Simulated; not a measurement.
## How the conductance of ZrN/ZnO/ZrN changes with thickness

How fast does the current through ZrN/ZnO/ZrN fall with each added layer? Both electrodes are ZrN rock salt(111); the barrier is ZnO wurtzite(0001) (whole bilayers). In the first transport cell, after relaxation, the nearest pair of electrode and barrier is Zr–O at 2.08 Å, along the normal, at the lower face and Zr–Zn at 2.98 Å, at a slant, at the upper one. All share a net of side 3.29 Å, which strains the lower electrode by +1.1 % and the barrier by +0.0 %, against typed lattice constants near PBE's. The first steps treat the bulk electrodes alone.

Method: PBE DFT, plane waves, PAW files, in the first sound run; inputs show where later runs differ.

## (1) Starting point

Symmetry: R-3m, No. 166, trigonal system. The conventional cell has a = 3.290 Å, b = 3.290 Å, c = 7.903 Å, α = 90.00°, β = 90.00°, γ = 120.00°. Nearest to Zr lie 6 N at 2.31 Å. Nearest to N lie 6 Zr at 2.31 Å. Farther neighbours and most contacts between anions are not listed.

## (2) Layer spacing of the electrode

The electrode is held to the junction's net and relaxed along the normal; its spacing is used for the ideal lead layers.

input.yaml reads:

```yaml
crystal:
  lattice:
    - [3.29, 0.0, 0.0]
    - [-1.645, 2.8492235785, 0.0]
    - [0.0, 0.0, 7.9034624376]
  atoms:
    - { symbol: Zr, position: [0.0, 0.0, 0.0] }
    - { symbol: "N", position: [0.3333333333, 0.6666666667, 0.1666666667] }
    - { symbol: Zr, position: [0.6666666667, 0.3333333333, 0.3333333333] }
    - { symbol: "N", position: [0.0, 0.0, 0.5] }
    - { symbol: Zr, position: [0.3333333333, 0.6666666667, 0.6666666667] }
    - { symbol: "N", position: [0.6666666667, 0.3333333333, 0.8333333333] }
kpoints:
  mp_grid: { grid: [12, 12, 4] }
scf:
  occupations: { method: fermi_dirac, width: 0.1 }
  max_iter: 150
hamiltonian:
  xc: pbe
relax:
  f_tol: 0.01
  max_steps: 40
  cell: { fix: [a, b, angles] }
```

On the command line:

```
$ dft run input.yaml --threads 4 --pin off --max-ram 12288MiB --backend cpu --events-out ev --progress --plain --runs-dir out
```

Numbers of over 12 decimals in the logs are rounded to 6 here.

The program printed:

```text
Engine: dft, aarch64-unknown-linux-gnu
Pseudopotentials: kind: paw
Pseudopotential: Zr, paw, valence charge 12, recommended cutoff 420 eV (normal), Zr.paw
Pseudopotential: N, paw, valence charge 5, recommended cutoff 420 eV (normal), N.paw
Functional definition: PBE
  parameter kappa = 0.804
  parameter beta = 0.066725
  exchange = pbe_x(kappa = kappa, mu = beta*pi^2/3)
  correlation = pbe_c(beta = beta)
Crystal: 6 atoms, lattice volume = 74.087 Å³
Basis set: ecut = 420 eV, 1467 PW (Γ), exchange–correlation on 48×48×108 points (8 copies of the dense FFT grid, shifted against one another)
Bands: 32, of which v1, the nominal top of the filled ones, is band 26 counted from 1 (25 counted from 0)
Symmetry: 36 space group operations
Space group: R-3m (ITA 166), of the structure as read, at distance tolerance 4.2e-5 Å
k-points: 69 of 576
Non-local potential: Zr, projectors of the file, l = 0: 3, l = 1: 2, l = 2: 2, l = 3: 2
Non-local potential: N, projectors of the file, l = 0: 2, l = 1: 2, l = 2: 1
PAW form: soft (Blöchl's): semilocal exchange-correlation on the pseudo side does not see the compensation charge
PAW one-centre angular grid: Zr, 590 points (default); XC on 64 Gauss nodes
PAW one-centre angular grid: N, 110 points (default); XC on 64 Gauss nodes
Initial density: superposition of atomic densities (neutral atoms: chi_scale 0, normalization atom), corrected by the library's trained network
Initial wavefunctions: pseudopotential atomic-orbital guess
Functional: x = pbe(κ = 0.804, μ = 0.219515), c = pbe(β = 0.066725)
SCF iter   1: F=—  HF=-13713.939112 eV  |F-HF|=—  |Δ(HF+E_count)|=         —  Δρ=1.33e-3  dr2=1.52e-3  ethr=1.77e-3  ⟨swp⟩=4.6  Hψ=8379  notcnv=0
preconditioner: auto → Kerker (q_TF=auto, 2.564 Å⁻¹)  [metal: Δε(μ)=0.048 eV  Ē_g=17.325 eV  σ=0.100 eV  W_gap=0.12  n_scr=24 (ndim 8)  ℏωp=28.9 eV  f_vac=0.000  D(μ)=1.89/eV (n_scr^D=4)]
SCF iter   2: F=—  HF=-13713.937081 eV  |F-HF|=—  |Δ(HF+E_count)|=   2.03e-3  Δρ=5.20e-4  dr2=1.55e-4  ethr=2.98e-6  ⟨swp⟩=2.0  Hψ=4498  notcnv=0
SCF iter   3: F=—  HF=-13713.937130 eV  |F-HF|=—  |Δ(HF+E_count)|=   4.92e-5  Δρ=2.53e-4  dr2=4.13e-5  ethr=3.05e-7  ⟨swp⟩=2.1  Hψ=3615  notcnv=0
SCF iter   4: F=—  HF=-13713.937129 eV  |F-HF|=—  |Δ(HF+E_count)|=   1.12e-6  Δρ=4.19e-5  dr2=8.65e-7  ethr=8.10e-8  ⟨swp⟩=2.0  Hψ=3692  notcnv=0
iter 5 did not close the SCF: its close was put off for the readings that it lacked (scf_convergence_deferred on its scf_iter line)
SCF iter   5: F=-13713.937129 eV  HF=-13713.937129 eV  |F-HF|=1.04e-8  |Δ(HF+E_count)|=   2.40e-7  Δρ=7.01e-6  dr2=3.36e-8  ethr=1.70e-9  ⟨swp⟩=2.9  Hψ=3908  notcnv=0
SCF iter   6: F=-13713.937129 eV  HF=-13713.937129 eV  |F-HF|=1.00e-9  |Δ(HF+E_count)|=  2.18e-11  Δρ=2.42e-6  dr2=2.85e-9  ethr=6.60e-11  ⟨swp⟩=2.0  Hψ=6917  notcnv=0
SCF 1 converged in 6 iterations: F = -13713.937129 eV  dr2 = 2.85e-9
  greatest PAW one-centre occupation: 0.995 electrons in one spin orbital (limit 2), on the Zr atom at site 4 (counted from 0), in its partial waves of l = 0
relax step   1: F+E_penalty+E_count = -13713.93712889 eV  Δ(F+E_penalty+E_count) = +0.000e0 eV  max|allowed force component| = 2.804e-27 eV/Å  Δτ_max = 0.0000 Å  P = -4.322 GPa  Ω = 74.087 Å³  fix = [a, b, alpha, beta, gamma]  reactions: a -5.834, b -5.834 GPa  (6 SCF iters, dr2 threshold 1.00e-7 eV, accepted)
Crystal: 6 atoms, lattice volume = 73.569 Å³
Basis set: ecut = 420 eV, 1455 PW (Γ), exchange–correlation on 48×48×108 points (8 copies of the dense FFT grid, shifted against one another)
Initial density: handed on by an earlier stage of this run
Initial wavefunctions: those handed on with the density
iter 1 solved again at ethr=1.94e-6 eV; its pass at ethr=3.10e-3 eV (dr2=9.91e-4 eV) is discarded
SCF iter   1: F=—  HF=-13713.938169 eV  |F-HF|=—  |Δ(HF+E_count)|=         —  Δρ=1.06e-3  dr2=8.67e-4  ethr=1.94e-6  ⟨swp⟩=2.1  Hψ=10821  notcnv=0
preconditioner: auto → Kerker (q_TF=auto, 2.567 Å⁻¹)  [metal: Δε(μ)=0.044 eV  Ē_g=17.348 eV  σ=0.100 eV  W_gap=0.11  n_scr=24 (ndim 8)  ℏωp=29.0 eV  f_vac=0.000  D(μ)=1.86/eV (n_scr^D=4)]
SCF iter   2: F=—  HF=-13713.937979 eV  |F-HF|=—  |Δ(HF+E_count)|=   1.90e-4  Δρ=2.86e-4  dr2=4.74e-5  ethr=1.70e-6  ⟨swp⟩=2.0  Hψ=3094  notcnv=0
SCF iter   3: F=—  HF=-13713.937973 eV  |F-HF|=—  |Δ(HF+E_count)|=   5.72e-6  Δρ=1.66e-4  dr2=1.81e-5  ethr=9.28e-8  ⟨swp⟩=1.0  Hψ=2208  notcnv=0
SCF iter   4: F=-13713.937969 eV  HF=-13713.937969 eV  |F-HF|=3.37e-8  |Δ(HF+E_count)|=   4.52e-6  Δρ=2.30e-5  dr2=2.70e-7  ethr=1.18e-9  ⟨swp⟩=2.9  Hψ=9077  notcnv=0
SCF 2 converged in 4 iterations: F = -13713.937969 eV  dr2 = 2.70e-7
relax step   2: F+E_penalty+E_count = -13713.93796861 eV  Δ(F+E_penalty+E_count) = -8.397e-4 eV  max|allowed force component| = 1.295e-26 eV/Å  Δτ_max = 0.0000 Å  P = -2.664 GPa  Ω = 73.569 Å³  energy of the carried Pulay correction = +1.166e-3 eV  fix = [a, b, alpha, beta, gamma]  (4 SCF iters, dr2 threshold 6.00e-7 eV, rejected (line search))
Crystal: 6 atoms, lattice volume = 73.848 Å³
iter 1 solved again at ethr=5.68e-7 eV; its pass at ethr=3.10e-3 eV (dr2=2.90e-4 eV) is discarded
SCF iter   1: F=—  HF=-13713.938706 eV  |F-HF|=—  |Δ(HF+E_count)|=         —  Δρ=5.75e-4  dr2=2.52e-4  ethr=5.68e-7  ⟨swp⟩=2.3  Hψ=10728  notcnv=0
preconditioner: auto → Kerker (q_TF=auto, 2.565 Å⁻¹)  [metal: Δε(μ)=0.061 eV  Ē_g=17.331 eV  σ=0.100 eV  W_gap=0.15  n_scr=24 (ndim 8)  ℏωp=29.0 eV  f_vac=0.000  D(μ)=1.87/eV (n_scr^D=4)]
SCF iter   2: F=—  HF=-13713.938650 eV  |F-HF|=—  |Δ(HF+E_count)|=   5.60e-5  Δρ=1.54e-4  dr2=1.24e-5  ethr=4.94e-7  ⟨swp⟩=2.0  Hψ=3097  notcnv=0
SCF iter   3: F=—  HF=-13713.938644 eV  |F-HF|=—  |Δ(HF+E_count)|=   5.73e-6  Δρ=8.82e-5  dr2=4.63e-6  ethr=2.44e-8  ⟨swp⟩=1.0  Hψ=2211  notcnv=0
SCF iter   4: F=—  HF=-13713.938644 eV  |F-HF|=—  |Δ(HF+E_count)|=   3.69e-7  Δρ=1.16e-5  dr2=7.46e-8  ethr=9.08e-9  ⟨swp⟩=2.8  Hψ=3993  notcnv=0
SCF iter   5: F=—  HF=-13713.938644 eV  |F-HF|=—  |Δ(HF+E_count)|=   7.10e-9  Δρ=1.88e-6  dr2=1.97e-9  ethr=1.46e-10  ⟨swp⟩=2.0  Hψ=3335  notcnv=0
SCF iter   6: F=—  HF=-13713.938644 eV  |F-HF|=—  |Δ(HF+E_count)|=  7.46e-10  Δρ=4.51e-7  dr2=9.59e-11  ethr=3.86e-12  ⟨swp⟩=2.9  Hψ=3998  notcnv=0
SCF iter   7: F=-13713.938644 eV  HF=-13713.938644 eV  |F-HF|=1.09e-11  |Δ(HF+E_count)|=  5.09e-11  Δρ=5.10e-8  dr2=1.34e-12  ethr=1.00e-12  ⟨swp⟩=4.0  Hψ=6693  notcnv=0
SCF 3 converged in 7 iterations: F = -13713.938644 eV  dr2 = 1.34e-12
relax step   3: F+E_penalty+E_count = -13713.93864389 eV  Δ(F+E_penalty+E_count) = -1.515e-3 eV  max|allowed force component| = 7.737e-29 eV/Å  Δτ_max = 0.0000 Å  P = -3.563 GPa  Ω = 73.848 Å³  energy of the carried Pulay correction = +5.374e-4 eV  fix = [a, b, alpha, beta, gamma]  reactions: a -5.340, b -5.340 GPa  (7 SCF iters, accepted)
Initial wavefunctions: pseudopotential atomic-orbital guess (no wavefunctions were taken with the density)
iter 1 solved again at ethr=4.10e-8 eV; its pass at ethr=3.10e-3 eV (dr2=2.09e-5 eV) is discarded
SCF iter   1: F=—  HF=-13713.938116 eV  |F-HF|=—  |Δ(HF+E_count)|=         —  Δρ=1.90e-5  dr2=3.63e-8  ethr=4.10e-8  ⟨swp⟩=3.0  Hψ=15028  notcnv=0
preconditioner: auto → Kerker (q_TF=auto, 2.565 Å⁻¹)  [metal: Δε(μ)=0.062 eV  Ē_g=17.333 eV  σ=0.100 eV  W_gap=0.15  n_scr=24 (ndim 8)  ℏωp=29.0 eV  f_vac=0.000  D(μ)=1.88/eV (n_scr^D=4)]
SCF iter   2: F=—  HF=-13713.938114 eV  |F-HF|=—  |Δ(HF+E_count)|=   2.09e-6  Δρ=9.97e-6  dr2=9.48e-9  ethr=7.12e-11  ⟨swp⟩=2.0  Hψ=3518  notcnv=0
SCF iter   3: F=—  HF=-13713.938114 eV  |F-HF|=—  |Δ(HF+E_count)|=   3.03e-8  Δρ=3.38e-6  dr2=9.15e-10  ethr=1.86e-11  ⟨swp⟩=2.0  Hψ=3048  notcnv=0
SCF iter   4: F=-13713.938114 eV  HF=-13713.938114 eV  |F-HF|=1.82e-12  |Δ(HF+E_count)|=   4.01e-9  Δρ=1.55e-7  dr2=8.18e-12  ethr=1.00e-12  ⟨swp⟩=3.0  Hψ=8337  notcnv=0
SCF 4 converged in 4 iterations: F = -13713.938114 eV  dr2 = 8.18e-12
relax step   4: F+E_penalty+E_count = -13713.93811370 eV  Δ(F+E_penalty+E_count) = +5.302e-4 eV  max|allowed force component| = 3.602e-28 eV/Å  Δτ_max = 0.0000 Å  P = -3.574 GPa  Ω = 73.848 Å³  fix = [a, b, alpha, beta, gamma]  reactions: a -5.347, b -5.347 GPa  stress off target by 2.99e-2 GPa on what of the cell is left free  SCF on the basis re-selected at this cell (its energy is not comparable with the rows above)  (4 SCF iters)
basis re-selected at this cell: Δ(F+E_penalty+E_count) = +5.302e-4 eV, ΔP = -0.011 GPa vs the last step (what re-selecting the basis moved, of the pressure what is left beyond the Pulay correction that the steps carried, after the strain that the cell walked since its last selection, with what the two solves' SCF thresholds leave and, on support functions, any second-order correction that the steps lacked; it is no m [...]
SCF converged after 4 iterations
Free energy (F): -13713.938114 eV
Harris-Foulkes:  -13713.938114 eV  (|F-HF|=1.82e-12)
Internal energy: -13713.875216 eV  (E = F + TS)
E sigma→0 (E₀):  -13713.906665 eV
Entropy (-TS):   -0.062898 eV (-10.483 meV/atom)
Fermi energy:    17.280805 eV
--- Per-component energies (eV) ---
  E_band       = -97.829323
  E_kinetic    = 1398.249940
  E_local      = -1905.368746  (includes V_loc(G=0)·N_el)
  E_nonlocal   = 369.333205
  E_hartree    = 572.516499
  E_xc         = -671.537174
  E_vxc        = -810.533856  (∫ρ·V_xc dr)
  E_paw        = -9240.985892  (= ΣΔE_a)
  E_vpaw       = -294.543158  (= ΣTr[D̂ρ^β])
  E_aug_tail   = 0.000341  (compensation charges beyond the density's cutoff)
  E_ewald      = -4236.083388
  E_smearing   = -0.062898  (= −TS)
  E_closure    = 0.000000  (closes the sum)
  Σ components = -13713.938114   (vs F -13713.938114, Δ=0.00e0)
--- Forces (eV/Å), atoms counted from 1 ---
  atom   1  Zr     0.00000000     0.00000000     0.00000000
  atom   2  N      0.00000000     0.00000000     0.00000000
  atom   3  Zr     0.00000000    -0.00000000    -0.00000000
  atom   4  N      0.00000000     0.00000000     0.00000000
  atom   5  Zr     0.00000000     0.00000000     0.00000000
  atom   6  N      0.00000000     0.00000000     0.00000000
  max |Σ_I F_I| component: 6.44e-28 eV/Å
--- Stress (GPa, compression-positive) ---
       -5.346605      -0.000000       0.000000
        0.000000      -5.346605      -0.000000
       -0.000000      -0.000000      -0.029869
  P = ⅓ Tr σ = -3.5744 GPa (-35.744 kbar)
--- Relaxed structure (3 steps of the walk, 2 accepted, 1 SCFs on fresh bases) ---
  F+E_penalty+E_count = -13713.93811370 eV   max|allowed force component| = 3.602e-28 eV/Å   (the final SCF, on the basis selected at the relaxed cell)
  cell:  # Å, volume = 73.8477 Å³
    - [3.290000, 0, 0]
    - [-1.645000, 2.849224, 0]
    - [0, 0, 7.877971]
  atoms:
    - { symbol: Zr, position: [0, 0, 0] }
    - { symbol: N, position: [0.333333, 0.666667, 0.166667] }
    - { symbol: Zr, position: [0.666667, 0.333333, 0.333333] }
    - { symbol: N, position: [0, 0, 0.500000] }
    - { symbol: Zr, position: [0.333333, 0.666667, 0.666667] }
    - { symbol: N, position: [0.666667, 0.333333, 0.833333] }
```

Run time: 9.8 s. Hardware: 4 threads of Arm Neoverse V1, shared host; peak memory 0.5 GiB.

This run has no spin polarisation although its electron count is odd.

Relaxation path:

```csv
step,energy less that of the first step (eV),largest force component (eV/Å),pressure (GPa),volume (Å³)
1,0.0000,0.0000,-4.32,74.09
2,-0.0008,0.0000,-2.66,73.57
3,-0.0015,0.0000,-3.56,73.85
4*,-0.0010,0.0000,-3.57,73.85
```

Relaxation steps marked * repeat the geometry before them on a plane-wave basis chosen anew for their cell, so energy and pressure can jump there. Relaxation step 2 was tried and not accepted.

Forces are held to the 36 operations that the run works with; a distortion that breaks them can't arise in this run.

```csv
"conventional cell, symmetrised",before,after,change
a (Å),3.290,3.290,+0.0 %
b (Å),3.290,3.290,+0.0 %
c (Å),7.903,7.878,-0.3 %
volume (Å³/atom),12.35,12.31,-0.3 %
```

The relaxed structure:

```cif
data_structure
_symmetry_space_group_name_H-M 'P 1'
_symmetry_Int_Tables_number 1
_cell_length_a 3.2900
_cell_length_b 3.2900
_cell_length_c 7.8780
_cell_angle_alpha 90.000
_cell_angle_beta 90.000
_cell_angle_gamma 120.000
_cell_volume 73.85
loop_
_atom_site_label
_atom_site_type_symbol
_atom_site_fract_x
_atom_site_fract_y
_atom_site_fract_z
_atom_site_occupancy
Zr1 Zr 0.00000 0.00000 0.00000 1
N2 N 0.33333 0.66667 0.16667 1
Zr3 Zr 0.66667 0.33333 0.33333 1
N4 N 0.00000 0.00000 0.50000 1
Zr5 Zr 0.33333 0.66667 0.66667 1
N6 N 0.66667 0.33333 0.83333 1
```

This step gave:

```
free energy  : -13713.9381 eV
Fermi energy : 17.28 eV
pressure     : -3.574 GPa
```

(Continued in part 2 of 6.)

[Logs are printed without paths, hosts, clocks, repeated set-up lines and the standing remarks that a program may print on its own settings, such as how far it seeks lower states.]

[Hosts, paths, dates, database ids (printed as entryN), source tags and the programs' standing remarks are cut or masked in the printed files.]
